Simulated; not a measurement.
# Simulated STM of Fe monolayer on Co(0001), started antiferromagnetic

What would an STM show on Fe monolayer on Co(0001), started antiferromagnetic at several biases?

Program: an electronic-structure code. Level of theory: plane-wave DFT, PBE, built-in PAW, in the first sound run; inputs show where later runs differ. Results are calculated unless marked as measured.

In doubt: warnings of the run leave room for a lower electronic state, so energies may not be the lowest and differences between runs may mislead.

**1. The starting structure**

The cell holds 10 atoms: 8 Co and 2 Fe. Its edges and angles: a = 5.020 Å, b = 2.510 Å, c = 25.142 Å, α = 90.0°, β = 90.0°, γ = 60.0°. Vacuum lies along c.

**2. Relaxing the slab**

The structure is relaxed first, because levels and dipoles at a surface follow the positions of the outer atoms.

Input file input.yaml:

```yaml
crystal:
  lattice:
    - [5.02, 0.0, 0.0]
    - [1.255, 2.1737237635, 0.0]
    - [0.0, 0.0, 25.14244]
  atoms:
    - { symbol: Co, position: [0.0, 0.0, 0.3380737908], spin: 1.7 }
    - { symbol: Co, position: [0.5, 0.0, 0.3380737908], spin: 1.7 }
    - { symbol: Co, position: [0.33333333, 0.66666667, 0.4190368954], spin: 1.7 }
    - { symbol: Co, position: [0.83333333, 0.66666667, 0.4190368954], spin: 1.7 }
    - { symbol: Co, position: [0.0, 0.0, 0.5], spin: 1.7 }
    - { symbol: Co, position: [0.5, 0.0, 0.5], spin: 1.7 }
    - { symbol: Co, position: [0.33333333, 0.66666667, 0.5809631046], spin: 1.7 }
    - { symbol: Co, position: [0.83333333, 0.66666667, 0.5809631046], spin: 1.7 }
    - { symbol: Fe, position: [0.0, 0.0, 0.6619262092], spin: 3.0 }
    - { symbol: Fe, position: [0.5, 0.0, 0.6619262092], spin: -3.0 }
magnetization:
  spin_polarized: true
kpoints:
  mp_grid: { grid: [7, 13, 1] }
hamiltonian:
  xc: pbe
scf:
  occupations: { method: fermi_dirac, width: 0.1 }
  convergence: { dr2_threshold: 1.0e-08 }
efield:
  axis: 3
  dipole_correction: true
  ramp_position: 0.97
  ramp_width: 0.06
relax:
  f_tol: 0.015
  max_steps: 90
  constraints: [{ sites: [0, 1, 2, 3] }]
output:
  write_potential: true
  write_density: true
  volumetric_format: npy
```

Command:

```console
> dft run input.yaml --threads 4 --pin off --max-ram 12288MiB --backend cpu --events-out ev --progress --plain --runs-dir out
```

Numbers of over 12 decimals in the logs are rounded to 6 here.

Log:

```text
Warning: crystal.symmetry: narrowed to the stabiliser of the k-point mesh — unitary ops 2 → 1; excluded 1 operation that carries a point of the 7×13×1 mesh (shift [0, 0, 0]) off the mesh (the run samples exactly the mesh kpoints.mp_grid names, as under crystal.symmetry.detect: false, and its converged state has the mesh's symmetry, not the crystal's; ε∞, the Born charges and the force constants of a linear response (`dielectric:` by the response, `phonons.method: dfpt`) are averaged over those of the crystal's operations that the state keeps within a tolerance, where `mesh_tensors`, `unaveraged_element` or `gamma_mean_max_change_ev_ang2` stands beside them; [rest of the remark cut]
Engine: dft, aarch64-unknown-linux-gnu
Pseudopotentials: kind: paw
Pseudopotential: Co, paw, valence charge 17, recommended cutoff 420 eV (normal), Co.paw
Pseudopotential: Fe, paw, valence charge 16, recommended cutoff 420 eV (normal), Fe.paw
Functional definition: PBE
  parameter kappa = 0.804
  parameter beta = 0.066725
  exchange = pbe_x(kappa = kappa, mu = beta*pi^2/3)
  correlation = pbe_c(beta = beta)
Crystal: 10 atoms, lattice volume = 274.357 Å³
Basis set: ecut = 420 eV, 5391 PW (Γ), exchange–correlation on 72×36×360 points (8 copies of the dense FFT grid, shifted against one another)
Bands: 113, of which v1, the nominal top of the filled ones, is band 84 counted from 1 (83 counted from 0)
Symmetry: 1 space group operations
k-points: 46 of 91 (time reversal used)
Non-local potential: Co, projectors of the file, l = 0: 3, l = 1: 2, l = 2: 3, l = 3: 1
Non-local potential: Fe, projectors of the file, l = 0: 3, l = 1: 2, l = 2: 3, l = 3: 1
PAW form: soft (Blöchl's): semilocal exchange-correlation on the pseudo side does not see the compensation charge
PAW one-centre angular grid: Co, 590 points (default); XC on 64 Gauss nodes
PAW one-centre angular grid: Fe, 590 points (default); XC on 64 Gauss nodes
Initial density: superposition of atomic densities (neutral atoms: chi_scale 0, normalization atom)
Starting moments: Σ|m| = 19.6 μB on 10 of 10 sites
Initial wavefunctions: pseudopotential atomic-orbital guess
Functional: x = pbe(κ = 0.804, μ = 0.219515), c = pbe(β = 0.066725)
SCF iter   1: F=—  HF=-49963.134896 eV  |F-HF|=—  |Δ(HF+E_count)|=         —  Δρ=4.96e-2 (↑2.09e-2 ↓4.96e-2)  dr2=1.63e1  dr2_m=1.11e0  M=13.221 μB ∫|m|=19.347 μB  β_m=1.00  ethr=3.10e-3  p=-0.000 e·Å  D=-1.15e-6 V/Å  ΔV_dip=0.00 eV  dr2_dipole=4.05e-2  V_vac-E_F(+/−)=7.48/7.48 eV  ⟨swp⟩=9.0  Hψ=50755  notcnv=0  defer=544
Mixer restart at iter 1: flushing history
efield: sawtooth ramp at fractional position 0.9700 (set: `efield.ramp_position`, or a place that a band, a saddle search or an elastic batch's reference lends), width 0.0600; the density the first Hamiltonian is built on has a dipole p = -0.000 e·Å; the dipole correction subtracts the counter field D = -1.15e-6 V/Å, which shifts the + side's vacuum level by +0.00 eV against the − side's; the planar-averaged density in the ramp window peaks in size at 1.2e-5 e/Å³
preconditioner: auto → LDOS  [metal: Δε(μ)=0.004 eV  Ē_g=7.215 eV  σ=0.100 eV  W_gap=0.01  n_scr=56 (ndim 8)  ℏωp=21.0 eV  f_vac=0.537  D(μ)=12.57/eV (n_scr^D=82)]
spin=Collinear: LDOS preconditioning applied to the charge; magnetization (m = ρ↑ − ρ↓) channel mixes plain (no charge-response kernel on spin).
SCF iter   2: F=—  HF=-49960.905236 eV  |F-HF|=—  |Δ(HF+E_count)|=    2.23e0  Δρ=1.30e-2 (↑1.30e-2 ↓8.36e-3)  dr2=1.35e0  dr2_m=1.34e-1  M=13.226 μB ∫|m|=19.809 μB  β_m=0.33  ethr=3.10e-3  p=0.001 e·Å  D=7.86e-4 V/Å  ΔV_dip=-0.02 eV  dr2_dipole=4.35e-3  V_vac-E_F(+/−)=6.51/6.53 eV  ⟨swp⟩=2.5  Hψ=17717  notcnv=0  defer=851
density mixer auto → msr1: a metal under ldos (density of states about μ 3.27 of a free-electron gas's, 56 screened modes)
SCF iter   3: F=—  HF=-49963.815568 eV  |F-HF|=—  |Δ(HF+E_count)|=    2.91e0  Δρ=5.50e-3 (↑5.27e-3 ↓5.50e-3)  dr2=2.82e-1  dr2_m=3.61e-2  M=13.194 μB ∫|m|=19.816 μB  β_m=0.45  ethr=8.04e-4  p=0.005 e·Å  D=3.39e-3 V/Å  ΔV_dip=-0.09 eV  dr2_dipole=1.21e-2  V_vac-E_F(+/−)=5.87/5.95 eV  ⟨swp⟩=2.9  Hψ=17421  notcnv=0  defer=875
SCF iter   4: F=—  HF=-49966.194897 eV  |F-HF|=—  |Δ(HF+E_count)|=         —  Δρ=1.04e-2 (↑1.04e-2 ↓1.01e-2)  dr2=5.08e-1  dr2_m=2.38e-1  M=13.243 μB ∫|m|=19.473 μB  β_m=0.45  ethr=1.68e-4  p=0.008 e·Å  D=5.38e-3 V/Å  ΔV_dip=-0.14 eV  dr2_dipole=1.99e-1  V_vac-E_F(+/−)=5.22/5.36 eV  ⟨swp⟩=2.7  Hψ=19100  notcnv=0  defer=894
SCF iter   5: F=—  HF=-49966.568354 eV  |F-HF|=—  |Δ(HF+E_count)|=   3.73e-1  Δρ=5.91e-3 (↑5.17e-3 ↓5.91e-3)  dr2=5.22e-2  dr2_m=6.61e-2  M=13.082 μB ∫|m|=19.326 μB  β_m=0.66  ethr=1.68e-4  p=0.003 e·Å  D=2.29e-3 V/Å  ΔV_dip=-0.06 eV  dr2_dipole=9.27e-3  V_vac-E_F(+/−)=5.14/5.20 eV  ⟨swp⟩=2.4  Hψ=16939  notcnv=0  defer=922
SCF iter   6: F=—  HF=-49966.739054 eV  |F-HF|=—  |Δ(HF+E_count)|=   1.71e-1  Δρ=3.21e-3 (↑3.21e-3 ↓3.01e-3)  dr2=2.31e-2  dr2_m=1.87e-2  M=12.976 μB ∫|m|=19.150 μB  β_m=0.83  ethr=3.11e-5  p=0.003 e·Å  D=1.78e-3 V/Å  ΔV_dip=-0.04 eV  dr2_dipole=3.82e-3  V_vac-E_F(+/−)=5.03/5.08 eV  ⟨swp⟩=2.1  Hψ=20410  notcnv=0  defer=949
SCF iter   7: F=—  HF=-49966.765317 eV  |F-HF|=—  |Δ(HF+E_count)|=   2.63e-2  Δρ=2.92e-3 (↑2.92e-3 ↓2.31e-3)  dr2=6.23e-2  dr2_m=1.39e-3  M=12.920 μB ∫|m|=19.115 μB  β_m=0.62  ethr=1.38e-5  p=-0.001 e·Å  D=-6.42e-4 V/Å  ΔV_dip=0.02 eV  dr2_dipole=7.83e-3  V_vac-E_F(+/−)=5.01/5.00 eV  ⟨swp⟩=2.9  Hψ=22690  notcnv=0  defer=955
SCF iter   8: F=—  HF=-49966.750207 eV  |F-HF|=—  |Δ(HF+E_count)|=   1.51e-2  Δρ=7.22e-4 (↑7.22e-4 ↓6.30e-4)  dr2=3.33e-3  dr2_m=8.19e-5  M=12.921 μB ∫|m|=19.091 μB  β_m=0.55  ethr=1.38e-5  p=-0.000 e·Å  D=-9.91e-5 V/Å  ΔV_dip=0.00 eV  dr2_dipole=1.02e-4  V_vac-E_F(+/−)=4.99/4.99 eV  ⟨swp⟩=2.5  Hψ=19543  notcnv=0  defer=955
SCF iter   9: F=—  HF=-49966.749200 eV  |F-HF|=—  |Δ(HF+E_count)|=   1.01e-3  Δρ=2.03e-4 (↑1.71e-4 ↓2.03e-4)  dr2=1.62e-4  dr2_m=2.70e-5  M=12.923 μB ∫|m|=19.085 μB  β_m=0.67  ethr=1.98e-6  p=0.000 e·Å  D=1.46e-4 V/Å  ΔV_dip=-0.00 eV  dr2_dipole=8.29e-7  V_vac-E_F(+/−)=4.98/4.99 eV  ⟨swp⟩=2.1  Hψ=15236  notcnv=0  defer=955
SCF iter  10: F=—  HF=-49966.749421 eV  |F-HF|=—  |Δ(HF+E_count)|=   2.20e-4  Δρ=7.96e-5 (↑6.32e-5 ↓7.96e-5)  dr2=2.97e-5  dr2_m=6.70e-6  M=12.926 μB ∫|m|=19.089 μB  β_m=0.67  ethr=9.64e-8  p=0.000 e·Å  D=1.69e-4 V/Å  ΔV_dip=-0.00 eV  dr2_dipole=5.65e-6  V_vac-E_F(+/−)=4.98/4.98 eV  ⟨swp⟩=2.6  Hψ=19638  notcnv=0  defer=955
[...]
SCF iter   5: F=—  HF=-49966.776833 eV  |F-HF|=—  |Δ(HF+E_count)|=   5.42e-7  Δρ=2.66e-5 (↑2.66e-5 ↓1.57e-5)  dr2=1.23e-6  dr2_m=9.17e-7  M=12.627 μB ∫|m|=18.876 μB  β_m=0.72  ethr=9.21e-9  p=0.001 e·Å  D=9.64e-4 V/Å  ΔV_dip=-0.02 eV  dr2_dipole=3.04e-7  V_vac-E_F(+/−)=4.96/4.98 eV  ⟨swp⟩=2.0  Hψ=14362  notcnv=0  defer=974
SCF iter   6: F=—  HF=-49966.776833 eV  |F-HF|=—  |Δ(HF+E_count)|=   4.31e-7  Δρ=8.03e-6 (↑5.93e-6 ↓8.03e-6)  dr2=2.24e-7  dr2_m=5.16e-8  M=12.627 μB ∫|m|=18.876 μB  β_m=0.73  ethr=7.32e-10  p=0.001 e·Å  D=9.76e-4 V/Å  ΔV_dip=-0.02 eV  dr2_dipole=2.66e-9  V_vac-E_F(+/−)=4.96/4.98 eV  ⟨swp⟩=3.2  Hψ=20261  notcnv=0  defer=974
SCF iter   7: F=—  HF=-49966.776833 eV  |F-HF|=—  |Δ(HF+E_count)|=   7.19e-8  Δρ=5.96e-6 (↑5.96e-6 ↓3.56e-6)  dr2=1.85e-7  dr2_m=2.59e-8  M=12.627 μB ∫|m|=18.876 μB  β_m=0.68  ethr=1.33e-10  p=0.001 e·Å  D=9.80e-4 V/Å  ΔV_dip=-0.02 eV  dr2_dipole=4.02e-8  V_vac-E_F(+/−)=4.96/4.98 eV  ⟨swp⟩=2.3  Hψ=18467  notcnv=0  defer=974
SCF iter   8: F=—  HF=-49966.776833 eV  |F-HF|=—  |Δ(HF+E_count)|=   1.97e-8  Δρ=5.21e-6 (↑5.21e-6 ↓1.74e-6)  dr2=7.27e-8  dr2_m=1.43e-8  M=12.628 μB ∫|m|=18.876 μB  β_m=0.55  ethr=1.10e-10  p=0.001 e·Å  D=9.80e-4 V/Å  ΔV_dip=-0.02 eV  dr2_dipole=6.01e-9  V_vac-E_F(+/−)=4.96/4.98 eV  ⟨swp⟩=2.0  Hψ=14457  notcnv=0  defer=974
SCF iter   9: F=—  HF=-49966.776833 eV  |F-HF|=—  |Δ(HF+E_count)|=   1.47e-8  Δρ=1.43e-6 (↑1.43e-6 ↓7.55e-7)  dr2=4.39e-9  dr2_m=1.87e-9  M=12.628 μB ∫|m|=18.876 μB  β_m=0.64  ethr=4.33e-11  p=0.001 e·Å  D=9.80e-4 V/Å  ΔV_dip=-0.02 eV  dr2_dipole=1.82e-10  V_vac-E_F(+/−)=4.96/4.98 eV  ⟨swp⟩=2.2  Hψ=15832  notcnv=0  defer=974
SCF iter  10: F=—  HF=-49966.776833 eV  |F-HF|=—  |Δ(HF+E_count)|=   2.41e-9  Δρ=6.17e-7 (↑6.17e-7 ↓4.06e-7)  dr2=2.62e-9  dr2_m=3.37e-10  M=12.628 μB ∫|m|=18.876 μB  β_m=0.57  ethr=2.61e-12  p=0.001 e·Å  D=9.81e-4 V/Å  ΔV_dip=-0.02 eV  dr2_dipole=5.12e-10  V_vac-E_F(+/−)=4.96/4.98 eV  ⟨swp⟩=3.4  Hψ=23484  notcnv=0  defer=974
SCF iter  11: F=-49966.776833 eV  HF=-49966.776833 eV  |F-HF|=4.17e-9  |Δ(HF+E_count)|=  8.00e-11  Δρ=8.83e-7 (↑3.91e-7 ↓8.83e-7)  dr2=4.40e-9  dr2_m=2.81e-10  M=12.628 μB ∫|m|=18.876 μB  ethr=1.56e-12  p=0.001 e·Å  D=9.81e-4 V/Å  ΔV_dip=-0.02 eV  dr2_dipole=2.95e-10  V_vac-E_F(+/−)=4.96/4.98 eV  ⟨swp⟩=6.6  Hψ=58213  notcnv=0
SCF 5 converged in 11 iterations: F = -49966.776833 eV  dr2 = 4.40e-9
relax step   5: F+E_penalty+E_count = -49966.77683305 eV  Δ(F+E_penalty+E_count) = -8.250e-5 eV  max|allowed force component| = 2.461e-3 eV/Å  Δτ_max = 0.0072 Å  (11 SCF iters, accepted)
NSCF: frozen V_eff on 46 k-points
the band table was solved once a step of the walk had ended and its energy, with any forces and stress, was formed, with the checks that follow a solve (55190 applications of the Hamiltonian). They found nothing against the state; the energy, forces and stress were not computed again (output.eigenvalues in the input reference)
WARN: The output density's exchange-correlation potential varies sharply where the density is thin. Do not read a vacuum level from v_tot or v_xc, or from such a field of the output density. On a cell that repeats whose density bears no net charge and no dipole along the vacuum's axis use v_es (v_loc + v_h of the components); under efield.dipole_correction with no amplitude use v_es + v_field, which holds any externa [...]
WARN: an SCF from ferromagnetic starting moments (1.84, 1.84, 1.76, 1.76, 1.70, 1.70, 1.70, 1.70, 3.00, 3.00 Bohr magnetons, atom by atom) was not made, by what the run has read of turns of its moments that order reads lower: the deck asks for what bars it, or types moments that do (magnetization.spin_polarized, in the input reference, names some of the keys), or the run goes by scf.lower_state_search: light, the default, which as a rule tries one only behind a close that has lost an order of both signs, or on which an open d or half-filled 4f shell of a PAW file has lost a moment that was set nearer to Hund's than to what is left; [rest of the remark cut]
SCF converged after 11 iterations
Magnetization: 12.6276 μB (90.3138 up, 77.6862 down)
Absolute magnetization: 18.8801 μB (∫|ρ↑−ρ↓|, with the PAW one-centre terms)
Spin contamination: 2.4429 ħ² per cell (⟨S²⟩ above its minimum at these occupations)
Per-site moments (μB) at R_I (Å): [(1.810668, 1.030734), (1.810888, 1.030734), (1.733591, 1.021521), (1.732878, 1.024222), (1.678771, 1.012168), (1.652239, 1.017135), (1.367301, 0.999385), (1.457894, 1.009987), (2.274863, 0.999385), (-2.337901, 1.025184)]
Free energy (F): -49966.776833 eV
Harris-Foulkes:  -49966.776833 eV  (|F-HF|=4.17e-9)
Internal energy: -49966.365705 eV  (E = F + TS)
E sigma→0 (E₀):  -49966.571269 eV
Entropy (-TS):   -0.411128 eV (-41.113 meV/atom)
Fermi energy:    4.588522 eV
Dipole field:    D = 0.001000 V/Å  (p = 0.001517 e·Å, saw-weighted, corrected)
Work function:   Φ+ = 4.9596 eV   Φ− = 4.9848 eV
Levels:          The Fermi level and band energies are counted from a zero that moves with the ramp; work functions are not
--- Per-component energies (eV) ---
  E_band       = -4741.497438
  E_kinetic    = 4319.757596
  E_local      = -389908.057156  (includes V_loc(G=0)·N_el)
  E_nonlocal   = 4078.095460
  E_hartree    = 191609.420509
  E_xc         = -1500.970500
  E_vxc        = -1935.668485  (∫ρ·V_xc dr)
  E_paw        = -14858.422628  (= ΣΔE_a)
  E_vpaw       = -4514.478301  (= ΣTr[D̂ρ^β])
  E_aug_tail   = 0.002175  (compensation charges beyond the density's cutoff)
  E_efield     = 0.000001  (sawtooth field / dipole correction)
  E_vefield    = 0.013732  (∫n·V_field dr)
  E_ewald      = 156293.808839
  E_smearing   = -0.411128  (= −TS)
  E_closure    = 0.000000  (closes the sum)
  Σ components = -49966.776833   (vs F -49966.776833, Δ=0.00e0)
--- Forces (eV/Å), atoms counted from 1 ---
  atom   1  Co    -0.00996992     0.00700195     0.42348378
  atom   2  Co     0.00863497    -0.00422217     0.44498708
  atom   3  Co    -0.00253669     0.00034311    -0.42281022
  atom   4  Co     0.00373707    -0.00305309    -0.44597437
  atom   5  Co    -0.00037387     0.00023442     0.00090639
  atom   6  Co     0.00030789    -0.00017227     0.00035710
  atom   7  Co     0.00032791    -0.00015982    -0.00073506
  atom   8  Co    -0.00082731     0.00051334    -0.00063787
  atom   9  Fe    -0.00176281     0.00089844     0.00045798
  atom  10  Fe     0.00246051    -0.00138268    -0.00005685
  max |Σ_I F_I| component: 2.20e-5 eV/Å
--- Band table (eV; the first three rows and the last of 92) ---
  k-point 0 ↑: bands = [... 80 lower, 3.5679, 3.6031, 3.6567, 3.7266, 3.8331, 3.8389, 3.9191, 3.9321, ... 25 higher]
  k-point 1 ↑: bands = [... 80 lower, 3.4589, 3.4909, 3.5707, 3.6092, 3.6643, 3.7452, 3.7972, 3.8843, ... 25 higher]
  k-point 2 ↑: bands = [... 80 lower, 3.3291, 3.3610, 3.4484, 3.5208, 3.5682, 3.6976, 3.7619, 3.9128, ... 25 higher]
  k-point 45 ↓: bands = [... 80 lower, 4.6699, 4.7194, 4.7501, 4.8925, 4.9552, 5.0301, 5.1007, 5.1567, ... 25 higher]
--- Relaxed structure (5 steps of the walk, 5 accepted, 0 SCFs on fresh bases) ---
  F+E_penalty+E_count = -49966.77683305 eV   max|allowed force component| = 2.461e-3 eV/Å
  atoms:
    - { symbol: Co, position: [0.0, 0.0, 0.338074] }
    - { symbol: Co, position: [0.500000, 0.0, 0.338074] }
    - { symbol: Co, position: [0.333333, 0.66666667, 0.419037] }
    - { symbol: Co, position: [0.833333, 0.66666667, 0.419037] }
    - { symbol: Co, position: [0.00100862, -0.000662308, 0.499637] }
    - { symbol: Co, position: [0.498408, 0.00197018, 0.499029] }
    - { symbol: Co, position: [0.336799, 0.663529, 0.579251] }
    - { symbol: Co, position: [0.832501, 0.667741, 0.578282] }
    - { symbol: Fe, position: [0.00364419, -0.00353225, 0.656496] }
    - { symbol: Fe, position: [0.503405, -0.00312562, 0.659563] }
```

The job ended after 12 min (4 threads of Arm Neoverse V1, shared host; peak memory 2.3 GiB; 47 min of CPU time).

Relaxation path:

```csv
step,energy less that of the first step (eV),largest force component (eV/Å)
1,0.0000,0.3304
2,-0.0165,0.2296
3,-0.0270,0.0372
4,-0.0273,0.0156
5,-0.0274,0.0025
```

The atoms that moved most (Å):

```
atom      dx      dy      dz  length
 Fe9   0.014  -0.008  -0.137   0.137
 Co8  -0.003   0.002  -0.067   0.068
Fe10   0.013  -0.007  -0.059   0.061
 Co7   0.013  -0.007  -0.043   0.046
 Co6  -0.006   0.004  -0.024   0.025
 Co5   0.004  -0.001  -0.009   0.010
```

Numbers from this step:

```
energy at zero smearing        : -49966.5713 eV
total moment                   : 12.63 μB
work function, upper face      : 4.960 eV
work function, lower face      : 4.985 eV
dipole along the normal        : 0.001517 e·Å
step between the vacuum levels : -0.02515 eV
```

Site moment by atom:

| atom | site moment (μB) |
| --- | --- |
| Co1 | 1.81 |
| Co2 | 1.81 |
| Co3 | 1.73 |
| Co4 | 1.73 |
| Co5 | 1.68 |
| Co6 | 1.65 |
| Co7 | 1.37 |
| Co8 | 1.46 |
| Fe9 | 2.27 |
| Fe10 | -2.34 |

The relaxation took 5 steps and lowered the energy by 0.027 eV; the largest force on the free atoms ends at 0.0025 eV/Å.

The work function of the upper face is 4.96 eV.

(Continued in part 2 of 3.)

[Logs are printed without paths, hosts, clocks, repeated set-up lines and the standing remarks that a program may print on its own settings, such as how far it seeks lower states.]

[Hosts, paths, dates, database ids (printed as entryN), source tags and the programs' standing remarks are cut or masked in the printed files.]
